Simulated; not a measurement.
## I(V) of Ir(100) / 5 layers LiF / Ir(100)

How much leaks through the barrier in Ir(100) / 5 layers LiF / Ir(100)?

Method: plane-wave DFT, PBE+D3(BJ), PAW files; relaxation of a short slab with its lowest layers held; PAW set soft_1, in the first sound run; inputs show where later runs differ.

### 1. Set-up

The cell holds 18 atoms: 8 Ir, 5 F and 5 Li. Cell: a = 2.715 Å, b = 2.715 Å, c = 40.762 Å, α = 90.0°, β = 90.0°, γ = 90.0°. It derives from LiF and Ir. Vacuum lies along c.

### 2. Relaxing the junction's middle

The distances at the junction aren't known in advance. A short slab of four layers a side finds them cheaply; its lowest layers are held. D3(BJ) dispersion is added in case the barrier binds weakly; it also acts between the metal's atoms, where it tends to overbind.

input.yaml

```yaml
crystal:
  lattice:
    - [2.7148657757, 0.0, 0.0]
    - [0.0, 2.7148657757, 0.0]
    - [0.0, 0.0, 40.7615380216]
  atoms:
    - { symbol: Ir, position: [0.5, 0.5, 0.147197586] }
    - { symbol: Ir, position: [0.0, 0.0, 0.1942934537] }
    - { symbol: Ir, position: [0.5, 0.5, 0.2413893213] }
    - { symbol: Ir, position: [0.0, 0.0, 0.288485189] }
    - { symbol: F, position: [0.0, 0.0, 0.3596306889] }
    - { symbol: Li, position: [0.5, 0.5, 0.3596306889] }
    - { symbol: F, position: [0.5, 0.5, 0.4114156462] }
    - { symbol: Li, position: [0.0, 0.0, 0.4114156462] }
    - { symbol: F, position: [0.0, 0.0, 0.4632006035] }
    - { symbol: Li, position: [0.5, 0.5, 0.4632006035] }
    - { symbol: F, position: [0.5, 0.5, 0.5149855608] }
    - { symbol: Li, position: [0.0, 0.0, 0.5149855608] }
    - { symbol: F, position: [0.0, 0.0, 0.5667705181] }
    - { symbol: Li, position: [0.5, 0.5, 0.5667705181] }
    - { symbol: Ir, position: [0.0, 0.0, 0.637916018] }
    - { symbol: Ir, position: [0.5, 0.5, 0.6850118856] }
    - { symbol: Ir, position: [0.0, 0.0, 0.7321077533] }
    - { symbol: Ir, position: [0.5, 0.5, 0.7792036209] }
kpoints:
  mp_grid: { grid: [9, 9, 1] }
hamiltonian:
  xc: pbe
  dispersion: d3bj
  pseudopotentials: { kind: paw, paw: { folder: soft_1 } }
scf:
  occupations: { method: fermi_dirac, width: 0.1 }
relax:
  f_tol: 0.03
  max_steps: 80
  constraints: [{ sites: [0, 1] }]
output:
  write_potential: true
  write_density: true
  volumetric_format: npy
```

Started as:

```bash
> dft run input.yaml --threads 8 --pin off --max-ram 15360MiB --backend cpu --events-out ev --progress --plain --runs-dir out
```

Numbers of over 12 decimals in the logs are rounded to 6 here.

The program printed:

```text
Warning: crystal.symmetry: narrowed to the stabiliser of the relax constraints — unitary ops 16 → 8; lowered at sites 0, 1, 16, 17 (the operations that carried what is held of a site onto what its image site leaves free; the constrained walk keeps no symmetry that its constraints do not admit)
Engine: dft, x86_64-unknown-linux-gnu
Pseudopotentials: kind: paw
Pseudopotential: Ir, paw, valence charge 17, recommended cutoff 420 eV (normal), soft_1/Ir.paw
Pseudopotential: F, paw, valence charge 7, recommended cutoff 420 eV (normal), soft_1/F.paw
Pseudopotential: Li, paw, valence charge 3, recommended cutoff 420 eV (normal), soft_1/Li.paw
Functional definition: PBE
  parameter kappa = 0.804
  parameter beta = 0.066725
  exchange = pbe_x(kappa = kappa, mu = beta*pi^2/3)
  correlation = pbe_c(beta = beta)
Crystal: 18 atoms, lattice volume = 300.433 Å³
Basis set: ecut = 420 eV, 6005 PW (Γ), exchange–correlation on 40×40×576 points (8 copies of the dense FFT grid, shifted against one another)
Bands: 112, of which v1, the nominal top of the filled ones, is band 93 counted from 1 (92 counted from 0)
Symmetry: 8 space group operations
k-points: 15 of 81
Non-local potential: Ir, projectors of the file, l = 0: 3, l = 1: 2, l = 2: 2, l = 3: 1
Non-local potential: F, projectors of the file, l = 0: 2, l = 1: 2, l = 2: 1
Non-local potential: Li, projectors of the file, l = 0: 3, l = 1: 2, l = 2: 1
PAW form: soft (Blöchl's): semilocal exchange-correlation on the pseudo side does not see the compensation charge
PAW one-centre angular grid: Ir, 590 points (default); XC on 64 Gauss nodes
PAW one-centre angular grid: F, 110 points (default); XC on 64 Gauss nodes
PAW one-centre angular grid: Li, 110 points (default); XC on 96 Gauss nodes
Initial density: superposition of atomic densities (neutral atoms: chi_scale 0, normalization atom)
Initial wavefunctions: pseudopotential atomic-orbital guess
Functional: x = pbe(κ = 0.804, μ = 0.219515), c = pbe(β = 0.066725)
SCF iter   1: F=—  HF=-100580.890812 eV  |F-HF|=—  |Δ(HF+E_count)|=         —  Δρ=6.92e-2  dr2=3.53e1  ethr=3.10e-3  ⟨swp⟩=7.7  Hψ=6973  notcnv=0  defer=13
preconditioner: auto → LDOS  [metal: Δε(μ)=0.020 eV  Ē_g=8.690 eV  σ=0.100 eV  W_gap=0.05  n_scr=84 (ndim 8)  ℏωp=21.6 eV  f_vac=0.285  D(μ)=11.61/eV (n_scr^D=102)  β→1.0]
SCF iter   2: F=—  HF=-100582.628457 eV  |F-HF|=—  |Δ(HF+E_count)|=    1.74e0  Δρ=1.10e-1  dr2=2.38e1  ethr=3.10e-3  ⟨swp⟩=3.7  Hψ=4087  notcnv=0  defer=57
SCF iter   3: F=—  HF=-100576.378253 eV  |F-HF|=—  |Δ(HF+E_count)|=    6.25e0  Δρ=1.95e-2  dr2=1.38e0  ethr=3.10e-3  ⟨swp⟩=2.2  Hψ=3002  notcnv=0  defer=64
SCF iter   4: F=—  HF=-100576.175715 eV  |F-HF|=—  |Δ(HF+E_count)|=   2.03e-1  Δρ=5.68e-3  dr2=4.30e-1  ethr=7.40e-4  ⟨swp⟩=2.3  Hψ=2831  notcnv=0  defer=69
SCF iter   5: F=—  HF=-100576.134322 eV  |F-HF|=—  |Δ(HF+E_count)|=   4.14e-2  Δρ=1.65e-3  dr2=6.37e-2  ethr=2.31e-4  ⟨swp⟩=2.1  Hψ=2588  notcnv=0  defer=71
SCF iter   6: F=—  HF=-100576.134316 eV  |F-HF|=—  |Δ(HF+E_count)|=   5.41e-6  Δρ=7.74e-4  dr2=3.49e-3  ethr=3.43e-5  ⟨swp⟩=2.0  Hψ=2112  notcnv=0  defer=71
SCF iter   7: F=—  HF=-100576.133795 eV  |F-HF|=—  |Δ(HF+E_count)|=   5.21e-4  Δρ=3.52e-4  dr2=3.63e-4  ethr=1.88e-6  ⟨swp⟩=2.3  Hψ=2804  notcnv=0  defer=71
SCF iter   8: F=—  HF=-100576.133751 eV  |F-HF|=—  |Δ(HF+E_count)|=   4.41e-5  Δρ=1.22e-4  dr2=3.78e-5  ethr=1.95e-7  ⟨swp⟩=2.7  Hψ=2542  notcnv=0  defer=71
SCF iter   9: F=-100576.133744 eV  HF=-100576.133747 eV  |F-HF|=3.06e-6  |Δ(HF+E_count)|=   3.37e-6  Δρ=4.75e-5  dr2=7.82e-6  ethr=1.21e-8  ⟨swp⟩=12.8  Hψ=16042  notcnv=0
SCF 1 converged in 9 iterations: F = -100576.133744 eV  dr2 = 7.82e-6
  greatest PAW one-centre occupation: 1.000 electrons in one spin orbital (limit 2), on the Ir atom at site 15 (counted from 0), in its partial waves of l = 0
relax step   1: F+E_penalty+E_count = -100576.13374435 eV  Δ(F+E_penalty+E_count) = +0.000e0 eV  max|allowed force component| = 7.969e-1 eV/Å  Δτ_max = 0.0000 Å  (9 SCF iters, dr2 threshold 2.25e-5 eV, accepted)
Initial density: handed on by an earlier stage of this run
Initial wavefunctions: those handed on with the density
iter 1 solved again at ethr=2.09e-3 eV; its pass at ethr=3.10e-3 eV (dr2=3.90e0 eV) is discarded
SCF iter   1: F=—  HF=-100576.199454 eV  |F-HF|=—  |Δ(HF+E_count)|=         —  Δρ=9.98e-3  dr2=3.91e0  ethr=2.09e-3  ⟨swp⟩=1.0  Hψ=6486  notcnv=0  defer=30
preconditioner: auto → LDOS  [metal: Δε(μ)=0.046 eV  Ē_g=9.557 eV  σ=0.100 eV  W_gap=0.11  n_scr=84 (ndim 8)  ℏωp=22.7 eV  f_vac=0.295  D(μ)=12.41/eV (n_scr^D=110)  β→1.0]
SCF iter   2: F=—  HF=-100576.176579 eV  |F-HF|=—  |Δ(HF+E_count)|=   2.29e-2  Δρ=4.46e-3  dr2=1.74e-1  ethr=2.09e-3  ⟨swp⟩=2.0  Hψ=1786  notcnv=0  defer=30
SCF iter   3: F=—  HF=-100576.149539 eV  |F-HF|=—  |Δ(HF+E_count)|=   2.70e-2  Δρ=2.01e-3  dr2=2.77e-2  ethr=9.34e-5  ⟨swp⟩=2.9  Hψ=3694  notcnv=0  defer=56
SCF iter   4: F=—  HF=-100576.142929 eV  |F-HF|=—  |Δ(HF+E_count)|=   6.61e-3  Δρ=4.98e-4  dr2=3.32e-3  ethr=1.49e-5  ⟨swp⟩=2.9  Hψ=3211  notcnv=0  defer=58
SCF iter   5: F=—  HF=-100576.142743 eV  |F-HF|=—  |Δ(HF+E_count)|=   1.86e-4  Δρ=2.29e-4  dr2=5.77e-4  ethr=1.79e-6  ⟨swp⟩=2.1  Hψ=2410  notcnv=0  defer=58
SCF iter   6: F=—  HF=-100576.142757 eV  |F-HF|=—  |Δ(HF+E_count)|=   1.43e-5  Δρ=7.57e-5  dr2=4.87e-5  ethr=3.10e-7  ⟨swp⟩=1.9  Hψ=2048  notcnv=0  defer=58
SCF iter   7: F=-100576.142757 eV  HF=-100576.142759 eV  |F-HF|=2.75e-6  |Δ(HF+E_count)|=   2.47e-6  Δρ=2.28e-5  dr2=4.27e-6  ethr=2.13e-8  ⟨swp⟩=12.5  Hψ=16390  notcnv=0
SCF 2 converged in 7 iterations: F = -100576.142757 eV  dr2 = 4.27e-6
  greatest PAW one-centre occupation: 1.000 electrons in one spin orbital (limit 2), on the Ir atom at site 2 (counted from 0), in its partial waves of l = 0
relax step   2: F+E_penalty+E_count = -100576.14275670 eV  Δ(F+E_penalty+E_count) = -9.012e-3 eV  max|allowed force component| = 9.077e-1 eV/Å  Δτ_max = 0.1917 Å  (7 SCF iters, dr2 threshold 3.97e-5 eV, accepted)
iter 1 solved again at ethr=5.98e-4 eV; its pass at ethr=3.10e-3 eV (dr2=1.11e0 eV) is discarded
SCF iter   1: F=—  HF=-100576.278229 eV  |F-HF|=—  |Δ(HF+E_count)|=         —  Δρ=9.50e-3  dr2=1.11e0  ethr=5.98e-4  ⟨swp⟩=1.1  Hψ=6127  notcnv=0  defer=47
preconditioner: auto → LDOS  [metal: Δε(μ)=0.039 eV  Ē_g=9.441 eV  σ=0.100 eV  W_gap=0.10  n_scr=84 (ndim 8)  ℏωp=22.7 eV  f_vac=0.294  D(μ)=12.44/eV (n_scr^D=110)  β→1.0]
SCF iter   2: F=—  HF=-100576.247801 eV  |F-HF|=—  |Δ(HF+E_count)|=   3.04e-2  Δρ=3.22e-3  dr2=1.17e-1  ethr=5.98e-4  ⟨swp⟩=2.1  Hψ=2031  notcnv=0  defer=47
SCF iter   3: F=—  HF=-100576.243259 eV  |F-HF|=—  |Δ(HF+E_count)|=   4.54e-3  Δρ=2.33e-3  dr2=2.74e-2  ethr=6.31e-5  ⟨swp⟩=2.4  Hψ=3245  notcnv=0  defer=54
SCF iter   4: F=—  HF=-100576.236857 eV  |F-HF|=—  |Δ(HF+E_count)|=   6.40e-3  Δρ=6.04e-4  dr2=2.67e-3  ethr=1.47e-5  ⟨swp⟩=2.9  Hψ=3408  notcnv=0  defer=54
SCF iter   5: F=—  HF=-100576.236459 eV  |F-HF|=—  |Δ(HF+E_count)|=   3.98e-4  Δρ=2.37e-4  dr2=2.18e-4  ethr=1.44e-6  ⟨swp⟩=2.7  Hψ=2695  notcnv=0  defer=54
SCF iter   6: F=-100576.236446 eV  HF=-100576.236477 eV  |F-HF|=3.04e-5  |Δ(HF+E_count)|=   1.73e-5  Δρ=6.96e-5  dr2=4.13e-5  ethr=2.77e-8  ⟨swp⟩=11.1  Hψ=16255  notcnv=0
SCF 3 converged in 6 iterations: F = -100576.236446 eV  dr2 = 4.13e-5
relax step   3: F+E_penalty+E_count = -100576.23644619 eV  Δ(F+E_penalty+E_count) = -9.369e-2 eV  max|allowed force component| = 1.348e-1 eV/Å  Δτ_max = 0.1926 Å  (6 SCF iters, dr2 threshold 5.15e-5 eV, accepted)
[...]
relax step   4: F+E_penalty+E_count = -100576.24316874 eV  Δ(F+E_penalty+E_count) = -6.723e-3 eV  max|allowed force component| = 5.984e-2 eV/Å  Δτ_max = 0.0575 Å  (8 SCF iters, dr2 threshold 1.14e-6 eV, accepted)
[...]
relax step   5: F+E_penalty+E_count = -100576.25666484 eV  Δ(F+E_penalty+E_count) = -1.350e-2 eV  max|allowed force component| = 4.086e-2 eV/Å  Δτ_max = 0.1955 Å  (10 SCF iters, accepted)
[...]
relax step   6: F+E_penalty+E_count = -100576.26401159 eV  Δ(F+E_penalty+E_count) = -7.347e-3 eV  max|allowed force component| = 3.645e-2 eV/Å  Δτ_max = 0.1955 Å  (10 SCF iters, accepted)
SCF iter   1: F=—  HF=-100576.274623 eV  |F-HF|=—  |Δ(HF+E_count)|=         —  Δρ=3.89e-3  dr2=3.37e-1  ethr=2.39e-3  ⟨swp⟩=3.9  Hψ=3430  notcnv=0  defer=51
preconditioner: auto → LDOS  [metal: Δε(μ)=0.063 eV  Ē_g=9.614 eV  σ=0.100 eV  W_gap=0.16  n_scr=84 (ndim 8)  ℏωp=22.7 eV  f_vac=0.305  D(μ)=12.50/eV (n_scr^D=110)  β→1.0]
SCF iter   2: F=—  HF=-100576.267677 eV  |F-HF|=—  |Δ(HF+E_count)|=   6.95e-3  Δρ=1.75e-3  dr2=2.12e-2  ethr=1.81e-4  ⟨swp⟩=1.6  Hψ=2026  notcnv=0  defer=62
SCF iter   3: F=—  HF=-100576.265224 eV  |F-HF|=—  |Δ(HF+E_count)|=   2.45e-3  Δρ=7.98e-4  dr2=3.02e-3  ethr=1.14e-5  ⟨swp⟩=2.1  Hψ=2482  notcnv=0  defer=62
SCF iter   4: F=—  HF=-100576.264868 eV  |F-HF|=—  |Δ(HF+E_count)|=   3.56e-4  Δρ=3.58e-4  dr2=7.76e-4  ethr=1.62e-6  ⟨swp⟩=2.7  Hψ=2652  notcnv=0  defer=62
SCF iter   5: F=—  HF=-100576.264790 eV  |F-HF|=—  |Δ(HF+E_count)|=   7.78e-5  Δρ=1.24e-4  dr2=1.39e-4  ethr=4.17e-7  ⟨swp⟩=2.0  Hψ=2314  notcnv=0  defer=62
SCF iter   6: F=—  HF=-100576.264794 eV  |F-HF|=—  |Δ(HF+E_count)|=   3.67e-6  Δρ=4.40e-5  dr2=2.01e-5  ethr=7.46e-8  ⟨swp⟩=2.0  Hψ=2044  notcnv=0  defer=62
SCF iter   7: F=—  HF=-100576.264700 eV  |F-HF|=—  |Δ(HF+E_count)|=   9.39e-5  Δρ=1.76e-5  dr2=1.83e-6  ethr=1.08e-8  ⟨swp⟩=2.3  Hψ=2584  notcnv=0  defer=62
SCF iter   8: F=—  HF=-100576.264700 eV  |F-HF|=—  |Δ(HF+E_count)|=   1.65e-7  Δρ=6.38e-6  dr2=2.50e-7  ethr=9.82e-10  ⟨swp⟩=2.0  Hψ=2328  notcnv=0  defer=62
SCF iter   9: F=-100576.264700 eV  HF=-100576.264700 eV  |F-HF|=7.71e-10  |Δ(HF+E_count)|=   1.20e-7  Δρ=1.94e-6  dr2=2.59e-8  ethr=5.38e-11  ⟨swp⟩=10.1  Hψ=12099  notcnv=0
SCF 7 converged in 9 iterations: F = -100576.264700 eV  dr2 = 2.59e-8
relax step   7: F+E_penalty+E_count = -100576.26470033 eV  Δ(F+E_penalty+E_count) = -6.887e-4 eV  max|allowed force component| = 1.832e-2 eV/Å  Δτ_max = 0.0534 Å  (9 SCF iters, accepted)
NSCF: frozen V_eff on 15 k-points
the band table was solved once a step of the walk had ended and its energy, with any forces and stress, was formed, with the checks that follow a solve (8899 applications of the Hamiltonian). They found nothing against the state; the energy, forces and stress were not computed again (output.eigenvalues in the input reference)
WARN: The output density's exchange-correlation potential varies sharply where the density is thin. Do not read a vacuum level from v_tot or v_xc, or from such a field of the output density. On a cell that repeats whose density bears no net charge and no dipole along the vacuum's axis use v_es (v_loc + v_h of the components); under efield.dipole_correction with no amplitude use v_es + v_field, which holds any externa [...]
SCF converged after 9 iterations
Free energy (F): -100576.264700 eV
Harris-Foulkes:  -100576.264700 eV  (|F-HF|=7.71e-10)
Internal energy: -100575.869914 eV  (E = F + TS)
E sigma→0 (E₀):  -100576.067307 eV
Entropy (-TS):   -0.394787 eV (-21.933 meV/atom)
Fermi energy:    8.989191 eV
--- Per-component energies (eV) ---
  E_band       = -3267.435439
  E_kinetic    = 5399.514662
  E_local      = -244436.803010  (includes V_loc(G=0)·N_el)
  E_nonlocal   = 1861.631152
  E_hartree    = 119607.401654
  E_xc         = -2272.989454
  E_vxc        = -2606.324590  (∫ρ·V_xc dr)
  E_paw        = -75269.498375  (= ΣΔE_a)
  E_vpaw       = -2700.255732  (= ΣTr[D̂ρ^β])
  E_aug_tail   = 0.007485  (compensation charges beyond the density's cutoff)
  E_ewald      = 94541.315108
  E_disp       = -6.449135  (pairwise vdW)
  E_smearing   = -0.394787  (= −TS)
  E_closure    = -0.000000  (closes the sum)
  Σ components = -100576.264700   (vs F -100576.264700, Δ=0.00e0)
--- Forces (eV/Å), atoms counted from 1 ---
  atom   1  Ir    -0.00000000     0.00000000     0.79400135
  atom   2  Ir    -0.00000000     0.00000000    -0.78784241
  atom   3  Ir     0.00000000     0.00000000     0.00086992
  atom   4  Ir     0.00000000     0.00000000    -0.01062622
  atom   5  F     -0.00000000     0.00000000     0.00260190
  atom   6  Li    -0.00000000     0.00000000     0.00662615
  atom   7  F     -0.00000000     0.00000000    -0.01237742
  atom   8  Li     0.00000000     0.00000000     0.00846453
  atom   9  F      0.00000000     0.00000000    -0.01248051
  atom  10  Li     0.00000000     0.00000000     0.00850703
  atom  11  F      0.00000000     0.00000000    -0.01626672
  atom  12  Li    -0.00000000     0.00000000     0.01831811
  atom  13  F      0.00000000     0.00000000     0.00687809
  atom  14  Li    -0.00000000     0.00000000    -0.00778120
  atom  15  Ir    -0.00000000     0.00000000     0.00655872
  atom  16  Ir    -0.00000000     0.00000000    -0.01588306
  atom  17  Ir    -0.00000000     0.00000000     0.01424334
  atom  18  Ir    -0.00000000     0.00000000    -0.00370426
  max |Σ_I F_I| component: 1.07e-4 eV/Å
--- Band table (eV; the first three rows and the last of 15) ---
  k-point 0: bands = [... 89 lower, 8.6652, 8.8304, 8.8334, 8.8334, 8.8543, 8.8543, 9.2528, 9.3479, ... 15 higher]
  k-point 1: bands = [... 89 lower, 7.9604, 8.0394, 8.0660, 8.1393, 8.9197, 8.9395, 9.2704, 9.3086, ... 15 higher]
  k-point 2: bands = [... 89 lower, 7.9789, 8.0011, 8.1483, 8.1500, 8.8602, 8.8875, 9.1002, 9.1126, ... 15 higher]
  k-point 14: bands = [... 89 lower, 9.7462, 9.7733, 10.1285, 10.1849, 10.6157, 10.6614, 10.8476, 10.9003, ... 15 higher]
--- Relaxed structure (7 steps of the walk, 7 accepted, 0 SCFs on fresh bases) ---
  F+E_penalty+E_count = -100576.26470033 eV   max|allowed force component| = 1.832e-2 eV/Å
  atoms:
    - { symbol: Ir, position: [0.5, 0.5, 0.147198] }
    - { symbol: Ir, position: [0.0, 0.0, 0.194293] }
    - { symbol: Ir, position: [0.5, 0.5, 0.241812] }
    - { symbol: Ir, position: [0, 0.0, 0.287139] }
    - { symbol: F, position: [0, 0.0, 0.354116] }
    - { symbol: Li, position: [0.5, 0.5, 0.352999] }
    - { symbol: F, position: [0.5, 0.5, 0.404673] }
    - { symbol: Li, position: [0, 0.0, 0.404551] }
    - { symbol: F, position: [0, 0.0, 0.455312] }
    - { symbol: Li, position: [0.5, 0.5, 0.455044] }
    - { symbol: F, position: [0.5, 0.5, 0.505943] }
    - { symbol: Li, position: [0, 0.0, 0.505462] }
    - { symbol: F, position: [0, 0.0, 0.556371] }
    - { symbol: Li, position: [0.5, 0.5, 0.556987] }
    - { symbol: Ir, position: [0, 0.0, 0.622949] }
    - { symbol: Ir, position: [0.5, 0.5, 0.668194] }
    - { symbol: Ir, position: [0, 0.0, 0.716173] }
    - { symbol: Ir, position: [0.5, 0.5, 0.761304] }
```

It took 45 s on 8 threads of AMD EPYC 7B13 (Zen 3), shared host; peak memory 1.8 GiB; 5.8 min of CPU time.

This run has no spin polarisation, although Ir can carry a moment.

Step by step:

```
step  energy less that of the first step (eV)  largest force component (eV/Å)
   1                                   0.0000                          0.7969
   2                                  -0.0090                          0.9077
   3                                  -0.1027                          0.1348
   4                                  -0.1094                          0.0598
   5                                  -0.1229                          0.0409
   6                                  -0.1303                          0.0364
   7                                  -0.1310                          0.0183
```

The atoms that moved most (Å):

```
atom     dx     dy      dz  length
Ir18  0.000  0.000  -0.730   0.730
Ir16  0.000  0.000  -0.686   0.686
Ir17  0.000  0.000  -0.650   0.650
Ir15  0.000  0.000  -0.610   0.610
 F13  0.000  0.000  -0.424   0.424
Li14  0.000  0.000  -0.399   0.399
Li12  0.000  0.000  -0.388   0.388
 F11  0.000  0.000  -0.369   0.369
```

Numbers from this step:

| Item | Value |
| --- | --- |
| free energy | -100576.2647 eV |
| energy at zero smearing | -100576.0673 eV |
| Fermi energy | 8.989 eV |

The largest force component on a free atom ends at 0.018 eV/Å, under the tolerance of 0.03, after 7 steps.

(Continued in part 2 of 2.)

[Logs are printed without paths, hosts, clocks, repeated set-up lines and the standing remarks that a program may print on its own settings, such as how far it seeks lower states.]

[Hosts, paths, dates, database ids (printed as entryN), source tags and the programs' standing remarks are cut or masked in the printed files.]
